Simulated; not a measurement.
## Ionisation potential and electron affinity of SiO (puckered monolayer (GeS type))

How far do hybrids and GW move each band edge of SiO (puckered monolayer (GeS type)) on an absolute scale?

Main program and level: unnamed code; density functionals and G0W0, plane waves, PAW, Coulomb interaction cut off across the vacuum.

## (1) Set-up

The cell holds 4 atoms: 2 Si and 2 O. Its edges and angles: a = 4.509 Å, b = 2.686 Å, c = 27.400 Å, α = 90.0°, β = 90.0°, γ = 90.0°. Vacuum lies along c.

The structure was relaxed with PBE. The runs that relaxed it are not among those shown. The Coulomb interaction is cut off across the vacuum.

## (2) PBE, 4×8×1 mesh

The cheap functional maps the bands first; the places of the edges decide which points the dearer methods must see.

This step: DFT, PBE, plane waves, PAW; PAW set soft_1.

input.yaml reads:

```yaml
crystal:
  lattice:
    - [4.5089660309, 0.0, 0.0]
    - [0.0, 2.6859207781, 0.0]
    - [0.0, 0.0, 27.4]
  atoms:
    - { symbol: Si, position: [0.1910117887, 0.0, 0.5381102152] }
    - { symbol: O, position: [0.4089882113, 0.5, 0.510104564] }
    - { symbol: Si, position: [0.6910117887, 0.5, 0.4618897848] }
    - { symbol: O, position: [-0.0910117887, 0.0, 0.489895436] }
  periodic: [true, true, false]
kpoints:
  mp_grid: { grid: [4, 8, 1] }
  band_path:
    path: [[0, 0, 0], [0.5, 0, 0], [0.5, 0.5, 0], [0, 0.5, 0], [0, 0, 0]]
    npoints: 10
hamiltonian:
  xc: pbe
  pseudopotentials: { kind: paw, paw: { folder: soft_1 } }
scf:
  occupations: { method: fermi_dirac, width: 0.02 }
  n_extra_bands: 5
output:
  eigenvalues: true
  write_density: true
  write_potential: true
  elf: true
  volumetric_format: npy
```

The run is started by

```sh
$ dft run input.yaml --threads 4 --pin off --max-ram 17510MiB --backend cpu --events-out ev --progress --plain --runs-dir out
```

Numbers of over 12 decimals in the logs are rounded to 6 here.

The program printed:

```text
scf.n_extra_bands = 5 over 10 filled bands (N_el = 20.0): the run solves 15 bands
Engine: dft, aarch64-unknown-linux-gnu
Pseudopotentials: kind: paw
Pseudopotential: Si, paw, valence charge 4, recommended cutoff 420 eV (normal), soft_1/Si.paw
Pseudopotential: O, paw, valence charge 6, recommended cutoff 420 eV (normal), soft_1/O.paw
Functional definition: PBE
  parameter kappa = 0.804
  parameter beta = 0.066725
  exchange = pbe_x(kappa = kappa, mu = beta*pi^2/3)
  correlation = pbe_c(beta = beta)
Crystal: 4 atoms, lattice volume = 331.834 Å³
Basis set: ecut = 420 eV, 6533 PW (Γ)
Bands: 15, of which v1, the nominal top of the filled ones, is band 10 counted from 1 (9 counted from 0)
Symmetry: 4 space group operations
Space group: Pmn21 (ITA 31), of the structure as read, at distance tolerance 6.9e-5 Å
k-points: 15 of 32 (time reversal used)
Non-local potential: Si, projectors of the file, l = 0: 2, l = 1: 2, l = 2: 1
Non-local potential: O, projectors of the file, l = 0: 2, l = 1: 2, l = 2: 1
PAW form: soft (Blöchl's): semilocal exchange-correlation on the pseudo side does not see the compensation charge
PAW one-centre angular grid: Si, 110 points (default); XC on 64 Gauss nodes
PAW one-centre angular grid: O, 110 points (default); XC on 64 Gauss nodes
Initial density: superposition of atomic densities (neutral atoms: chi_scale 0, normalization atom)
Initial wavefunctions: pseudopotential atomic-orbital guess
Functional: x = pbe(κ = 0.804, μ = 0.219515), c = pbe(β = 0.066725)
SCF iter   1: F=—  HF=-2409.202977 eV  |F-HF|=—  |Δ(HF+E_count)|=         —  Δρ=5.36e-2  dr2=8.89e0  ethr=3.10e-3  ⟨swp⟩=13.6  Hψ=2360  notcnv=0
preconditioner: auto → Resta (q_TF=auto, 1.708 Å⁻¹)  ε∞=1.5  [insulator: Δε(μ)=1.419 eV  Ē_g=11.637 eV  σ=0.020 eV  W_gap=1.00  n_scr=32 (ndim 8)  ℏωp=8.2 eV  f_vac=0.754  D(μ)=0.00/eV (n_scr^D=0)  ε∞_Penn≈1.5  vacuum switching on, ρ_ref=9.8e-3 e/Å³]
SCF iter   2: F=—  HF=-2407.281674 eV  |F-HF|=—  |Δ(HF+E_count)|=    1.92e0  Δρ=3.07e-2  dr2=1.99e0  ethr=3.10e-3  ⟨swp⟩=5.1  Hψ=854  notcnv=0  defer=15
SCF iter   3: F=—  HF=-2406.819454 eV  |F-HF|=—  |Δ(HF+E_count)|=   4.62e-1  Δρ=8.21e-3  dr2=1.46e-1  ethr=3.10e-3  ⟨swp⟩=3.6  Hψ=678  notcnv=0  defer=15
SCF iter   4: F=—  HF=-2406.807940 eV  |F-HF|=—  |Δ(HF+E_count)|=   1.15e-2  Δρ=1.21e-3  dr2=5.78e-3  ethr=7.30e-4  ⟨swp⟩=2.8  Hψ=504  notcnv=0  defer=15
SCF iter   5: F=—  HF=-2406.807778 eV  |F-HF|=—  |Δ(HF+E_count)|=   1.63e-4  Δρ=3.28e-4  dr2=2.89e-4  ethr=2.89e-5  ⟨swp⟩=3.5  Hψ=520  notcnv=0  defer=15
SCF iter   6: F=—  HF=-2406.807831 eV  |F-HF|=—  |Δ(HF+E_count)|=   5.36e-5  Δρ=9.08e-5  dr2=2.79e-5  ethr=1.44e-6  ⟨swp⟩=3.1  Hψ=448  notcnv=0  defer=15
SCF iter   7: F=—  HF=-2406.807910 eV  |F-HF|=—  |Δ(HF+E_count)|=   7.85e-5  Δρ=1.75e-5  dr2=1.31e-6  ethr=1.39e-7  ⟨swp⟩=2.9  Hψ=394  notcnv=0  defer=15
SCF iter   8: F=-2406.807910 eV  HF=-2406.807910 eV  |F-HF|=5.86e-8  |Δ(HF+E_count)|=   5.54e-8  Δρ=4.22e-6  dr2=7.61e-8  ethr=5.00e-10  ⟨swp⟩=16.8  Hψ=1691  notcnv=0
SCF 1 converged in 8 iterations: F = -2406.807910 eV  dr2 = 7.61e-8
[...]
NSCF: frozen V_eff on 41 k-points
WARN: The output density's exchange-correlation potential varies sharply where the density is thin. Do not read a vacuum level from v_tot or v_xc, or from such a field of the output density. On a cell that repeats whose density bears no net charge and no dipole along the vacuum's axis use v_es (v_loc + v_h of the components); under efield.dipole_correction with no amplitude use v_es + v_field, which holds any externa [...]
SCF converged after 8 iterations
Free energy (F): -2406.807910 eV
Harris-Foulkes:  -2406.807910 eV  (|F-HF|=5.86e-8)
Internal energy: -2406.807910 eV  (E = F + TS)
E sigma→0 (E₀):  -2406.807910 eV
Fermi energy:    -4.741850 eV
--- Per-component energies (eV) ---
  E_band       = -281.118625
  E_kinetic    = 420.993746
  E_local      = -18424.716826  (includes V_loc(G=0)·N_el)
  E_nonlocal   = 149.012210
  E_hartree    = 8970.138235
  E_xc         = -255.777523
  E_vxc        = -277.582630  (∫ρ·V_xc dr)
  E_paw        = -1347.519344  (= ΣΔE_a)
  E_vpaw       = -89.086576  (= ΣTr[D̂ρ^β])
  E_aug_tail   = 0.001632  (compensation charges beyond the density's cutoff)
  E_ewald      = 8081.059962
  E_smearing   = -0.000000  (= −TS)
  E_closure    = -0.000000  (closes the sum)
  Σ components = -2406.807910   (vs F -2406.807910, Δ=0.00e0)
--- Band table (eV; the first three rows and the last of 15) ---
  k-point 0: bands = [... 6 lower, -9.9436, -9.6773, -8.6991, -6.5628, -2.7494, -1.7653 (-1.7653°), -0.4218 (-0.4278°), -0.3516, ... 1 higher]
  k-point 1: bands = [... 6 lower, -10.8325, -9.4185, -8.5823, -6.4309, -2.2368, -1.5889 (-1.5889°), -0.1091 (-0.1147°), -0.0920, ... 1 higher]
  k-point 2: bands = [... 6 lower, -11.3144, -9.3002, -8.0134, -6.0839, -2.0092, -1.1405, 0.1649 (0.1647°), 0.3372, ... 1 higher]
  k-point 14: bands = [... 6 lower, -9.6708, -9.6708, -5.8450, -5.8450, -3.4313, -3.4313, -0.3208, -0.3208, ... 1 higher]
  ° read free of the cell's end (the report's vacuum.weakly_bound_levels)
```

It took 5.7 s on 4 threads of Arm Neoverse V1, shared host; peak memory 0.5 GiB.

Numbers from this step:

```yaml
filled_bands: 10
gap: 1.407 eV
valence_top_at: k = (0.000, 0.450, 0.000)
conduction_bottom_at: Y
least_direct_gap: 1.427 eV
cell_height: 27.4 Å
thickness_between_outer_atoms: 2.088 Å
ionisation_potential_top_face: 5.420 eV
electron_affinity_top_face: 4.013 eV
```

The gap is indirect, with the least direct gap 0.020 eV higher.

The planar mean of the electrostatic potential energy by height above the sheet's middle:

height above the sheet's middle (Å), planar mean of the electrostatic potential energy (eV) and a bar from the least value:
```
     -5.0        0.0 ##############################
     -4.5        0.0 ##############################
     -4.0        0.0 ##############################
     -3.5        0.0 ##############################
     -3.0       -0.2 ##############################
     -2.5       -0.7 ############################
     -2.0       -2.8 ########################
     -1.5       -8.6 ###########
     -1.0      -11.1 #####
     -0.5      -13.5 
      0.0      -13.6 
      0.5      -13.5 
      1.0      -11.1 #####
      1.5       -8.6 ###########
      2.0       -2.8 ########################
      2.5       -0.7 ############################
      3.0       -0.2 ##############################
      3.5        0.0 ##############################
      4.0        0.0 ##############################
      4.5        0.0 ##############################
      5.0        0.0 ##############################
```

## (3) HSE06, 4×6×1 mesh

HSE06 mixes in a quarter of exact exchange at short range. Exchange couples all pairs of k points, which makes a full band path dear, so levels are read on the mesh and at chosen points.

This step: DFT, HSE06, plane waves, PAW; PAW set soft_1.

input.yaml reads:

```yaml
crystal:
  lattice:
    - [4.5089660309, 0.0, 0.0]
    - [0.0, 2.6859207781, 0.0]
    - [0.0, 0.0, 27.4]
  atoms:
    - { symbol: Si, position: [0.1910117887, 0.0, 0.5381102152] }
    - { symbol: O, position: [0.4089882113, 0.5, 0.510104564] }
    - { symbol: Si, position: [0.6910117887, 0.5, 0.4618897848] }
    - { symbol: O, position: [-0.0910117887, 0.0, 0.489895436] }
  periodic: [true, true, false]
kpoints:
  mp_grid: { grid: [4, 6, 1] }
  band_path:
    path:
      - [0.0, 0.0, 0.0]
      - [0.5, 0.0, 0.0]
      - [0.5, 0.5, 0.0]
      - [0.0, 0.5, 0.0]
      - [0.0, 0.45, 0.0]
    npoints: 1
hamiltonian:
  xc: hse06
  pseudopotentials: { kind: paw, paw: { folder: soft_1 } }
scf:
  occupations: { method: fixed }
  n_extra_bands: 5
  convergence: { dr2_threshold: 1.0e-10 }
output:
  eigenvalues: true
```

The program printed:

```text
[...]
davidson cushion auto → on  (no smearing: the cushion is to keep the highest requested band from converging to the state above it; pin scf.eigensolver.cushion to override)
Crystal: 4 atoms, lattice volume = 331.834 Å³
Basis set: ecut = 420 eV, 6533 PW (Γ)
Bands: 15, of which v1, the nominal top of the filled ones, is band 10 counted from 1 (9 counted from 0)
Symmetry: 4 space group operations
[...]
k-points: 12 of 24 (time reversal used)
[...]
iter 1 solved again at ethr=4.57e-2 eV; its pass at ethr=1.00e-1 eV (dr2=9.13e0 eV) is discarded
[...]
SCF iter   6: F=-2406.798427 eV  HF=-2406.798421 eV  |F-HF|=5.75e-6  |Δ(HF+E_count)|=   2.63e-5  Δρ=1.14e-4  dr2=2.11e-5  ethr=1.71e-6  ⟨swp⟩=5.1  Hψ=601  notcnv=0
SCF 1 stopped early in 6 iterations: F = -2406.798427 eV  dr2 = 2.11e-5
[...]
NSCF: frozen V_eff on 5 k-points
hybrid SCF converged: 2 outer / 11 inner (+6 warm-up), last move |dexx| = 4.00e-7 eV, tail = 2.73e-9 eV
Stability not checked: this state was not tested for a lower state beside it, because the functional holds exact exchange (a hybrid, or Hartree-Fock), whose exchange loop this test does not read (fock_operator; see scf.lower_state_search)
Free energy (F): -2407.136559 eV
Frozen-core exchange: fock
[...]
Internal energy: -2407.136559 eV  (E = F + TS)
E sigma→0 (E₀):  -2407.136559 eV
Fermi energy:    -5.926284 eV
[...]
--- Band table (eV; the first three rows and the last of 12) ---
  k-point 0: bands = [... 6 lower, -11.0992, -10.9306, -9.8892, -7.3410, -2.3065, -1.4335, -0.2999, 0.2095, ... 1 higher]
  k-point 1: bands = [... 6 lower, -12.6622, -10.6258, -9.4736, -7.0661, -1.4288, -1.1531, 0.2669, 0.3140, ... 1 higher]
  k-point 2: bands = [... 6 lower, -12.2989, -10.7936, -7.9423, -6.3672, -2.5890, -0.9611, 0.3406, 1.1007, ... 1 higher]
  k-point 11: bands = [... 6 lower, -11.0674, -11.0674, -6.2647, -6.2647, -3.2829, -3.2829, 0.2063, 0.2063, ... 1 higher]
  the weakly bound empty levels are not read free of the cell's end (exact_exchange)
```

It took 1.7 min on 4 threads; peak memory 5.2 GiB.

This step gave:

```
gap                             : 2.038 eV
valence top at                  : k = (0.000, 0.450, 0.000)
conduction bottom at            : Y
least direct gap                : 2.067 eV
cell height                     : 27.4 Å
thickness between outer atoms   : 2.088 Å
ionisation potential (top face) : 5.870 eV
electron affinity (top face)    : 3.832 eV
exact-exchange fraction         : 0.25
```

The gap stands +0.63 eV against PBE.

## (4) PBE0, 4×6×1 mesh

PBE0 differs from HSE06 by long-range exchange, so the pair shows what that tail is worth.

This step: DFT, PBE0, plane waves, PAW; PAW set soft_1.

input.yaml: that of step 3 with these lines changed.

```diff
@@ -22,3 +22,3 @@
 hamiltonian:
-  xc: hse06
+  xc: pbe0
   pseudopotentials: { kind: paw, paw: { folder: soft_1 } }
@@ -27,3 +27,2 @@
   n_extra_bands: 5
-  convergence: { dr2_threshold: 1.0e-10 }
 output:
```

The program printed:

```text
[...]
Crystal: 4 atoms, lattice volume = 331.834 Å³
Basis set: ecut = 420 eV, 6533 PW (Γ)
Bands: 15, of which v1, the nominal top of the filled ones, is band 10 counted from 1 (9 counted from 0)
Symmetry: 4 space group operations
[...]
k-points: 12 of 24 (time reversal used)
[...]
k-point 0: bands = [... 6 lower, -11.5245, -11.3326, -10.3011, -7.7385, -1.9407, -1.0990, -0.0997, 0.3252, ... 1 higher]
  k-point 1: bands = [... 6 lower, -13.0785, -11.0374, -9.8941, -7.4667, -1.0580, -0.7955, 0.4730, 0.5725, ... 1 higher]
  k-point 2: bands = [... 6 lower, -12.7208, -11.2034, -8.3395, -6.7487, -2.2325, -0.5932, 0.7180, 1.4309, ... 1 higher]
  k-point 11: bands = [... 6 lower, -11.4786, -11.4786, -6.6220, -6.6220, -2.9556, -2.9556, 0.5823, 0.5823, ... 1 higher]
  the weakly bound empty levels are not read free of the cell's end (exact_exchange)
[key lines of the parts left out:]
Free energy (F): -2407.645742 eV
Fermi energy:    -6.281922 eV
```

It took 98 s on 4 threads; peak memory 5.2 GiB.

This step gave:

| Quantity | Value |
| --- | --- |
| gap | 2.709 eV |
| valence top at | k = (0.000, 0.450, 0.000) |
| conduction bottom at | Y |
| least direct gap | 2.725 eV |
| ionisation potential (top face) | 6.217 eV |
| electron affinity (top face) | 3.507 eV |

The gap stands +1.30 eV against PBE.

[end of part 1 of 2]

[Paths, hosts, dates, memory and timing lines, banners, echoed tables and standing remarks are left out of the program output.]

[Logs are printed without paths, hosts, clocks, repeated set-up lines and the standing remarks that a program may print on its own settings, such as how far it seeks lower states.]

[Runs of the session that timed out or met a known fault of the program may be left out.]

[Cells called generated may have been cut or substituted from an entry of the Crystallography Open Database or the Materials Project.]

[Hosts, paths, dates, database ids (printed as entryN), source tags and the programs' standing remarks are cut or masked in the printed files.]
